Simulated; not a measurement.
# Simulated STM of 1 layer of LiF on Au(100)

Wanted: filled- and empty-state images of 1 layer of LiF on Au(100).

Calculated with an electronic-structure code; plane-wave DFT, PBE-D3(BJ), built-in PAW, in the first sound run; inputs show where later runs differ.

## (1) The starting structure

The cell holds 6 atoms: 4 Au, 1 F and 1 Li. Its edges and angles: a = 2.850 Å, b = 2.850 Å, c = 25.720 Å, α = 90.0°, β = 90.0°, γ = 90.0°. Vacuum lies along c.

## (2) Relaxing the slab

The structure is relaxed first, because levels and dipoles at a surface follow the positions of the outer atoms.

Input file input.yaml:

```yaml
crystal:
  lattice:
    - [2.84964033, 0.0, 0.0]
    - [0.0, 2.84964033, 0.0]
    - [0.0, 0.0, 25.72]
  atoms:
    - { symbol: Au, position: [0.5, 0.5, 0.3304821151] }
    - { symbol: Au, position: [0.0, 0.0, 0.4097978227] }
    - { symbol: Au, position: [0.5, 0.5, 0.4891135303] }
    - { symbol: Au, position: [0.0, 0.0, 0.5684292379] }
    - { symbol: F, position: [0.0, 0.0, 0.6695178849] }
    - { symbol: Li, position: [0.5, 0.5, 0.6695178849] }
kpoints:
  mp_grid: { grid: [10, 10, 1] }
hamiltonian:
  xc: pbe
  dispersion: d3bj
scf:
  occupations: { method: fermi_dirac, width: 0.1 }
  convergence: { dr2_threshold: 1.0e-08 }
efield:
  axis: 3
  dipole_correction: true
  ramp_position: 0.97
  ramp_width: 0.06
relax:
  f_tol: 0.015
  max_steps: 90
  constraints: [{ sites: [0, 1] }]
output:
  write_potential: true
  write_density: true
  volumetric_format: npy
```

The run is started by

```bash
> dft run input.yaml --threads 2 --pin off --max-ram 3072MiB --backend cpu --events-out ev --progress --plain --runs-dir out
```

The runs that follow: band densities for the images; varying the input; A changed input. Settings of the main run: cutoff 600 eV, 22×22×1 k-mesh, Fermi-Dirac occupations, smearing width 0.05 eV, surface 1 layer of LiF on Au(100), biases (-0.05, -0.4, -1.2, 0.05, 0.4, 1.2) V, heights (3, 4.5) Å.

Q: Predict the filled states, sample bias -0.05 V, setpoint the mean density at 4.5 Å; and empty states, sample bias +0.05 V, setpoint the mean density at 4.5 Å.

The bright spots lie over F in the filled states and over F in the empty states, with corrugations from 0.016 to 0.30 Å. Between 3 and 5 Å the density falls as exp(−2κz) with κ from 1.05 to 1.58 Å⁻¹, so the current drops by a factor of 8.2 to 24 per ångström. Windows of 0.1 eV or less hold few states of the mesh, so their images are sensitive to sampling.

```
filled states, sample bias -0.05 V, setpoint the mean density at 3 Å   : corrugation 0.091 Å, highest over F
filled states, sample bias -0.05 V, setpoint the mean density at 4.5 Å : corrugation 0.016 Å, highest over F
filled states, sample bias -0.4 V, setpoint the mean density at 3 Å    : corrugation 0.14 Å, highest over F
filled states, sample bias -0.4 V, setpoint the mean density at 4.5 Å  : corrugation 0.028 Å, highest over F
filled states, sample bias -1.2 V, setpoint the mean density at 3 Å    : corrugation 0.19 Å, highest over F
filled states, sample bias -1.2 V, setpoint the mean density at 4.5 Å  : corrugation 0.041 Å, highest over F
empty states, sample bias +0.05 V, setpoint the mean density at 3 Å    : corrugation 0.29 Å, highest over F
empty states, sample bias +0.05 V, setpoint the mean density at 4.5 Å  : corrugation 0.30 Å, highest over F
empty states, sample bias +0.4 V, setpoint the mean density at 3 Å     : corrugation 0.18 Å, highest over F
empty states, sample bias +0.4 V, setpoint the mean density at 4.5 Å   : corrugation 0.038 Å, highest over F
empty states, sample bias +1.2 V, setpoint the mean density at 3 Å     : corrugation 0.17 Å, highest over F
empty states, sample bias +1.2 V, setpoint the mean density at 4.5 Å   : corrugation 0.035 Å, highest over F
```

The Tersoff-Hamann model takes an s-wave tip and leaves out forces between tip and sample. The metal is strained in the plane to fit the layer, and one registry was run. Spin-orbit coupling is left out, which matters for the bands of elements this heavy.

Wall times in the study that this comes from, which may hold more runs than are used here (PBE-D3(BJ), LiAu4F, 6 atoms), all on 2 threads of Intel Xeon Platinum 8488C (Sapphire Rapids), shared host:

| run | k-mesh | cutoff | wall time |
| --- | --- | --- | --- |
| relaxation of atoms | 10×10×1 | 420 eV | 23 s |
| SCF and DOS | 22×22×1 | 600 eV | 63 s |
| SCF (altered settings) | 5×5×1 | 600 eV | 5.2 s |
| SCF (altered settings) | 22×22×1 | 600 eV | 58 s |

[Logs are printed without paths, hosts, clocks, repeated set-up lines and the standing remarks that a program may print on its own settings, such as how far it seeks lower states.]

[Hosts, paths, dates, database ids (printed as entryN), source tags and the programs' standing remarks are cut or masked in the printed files.]
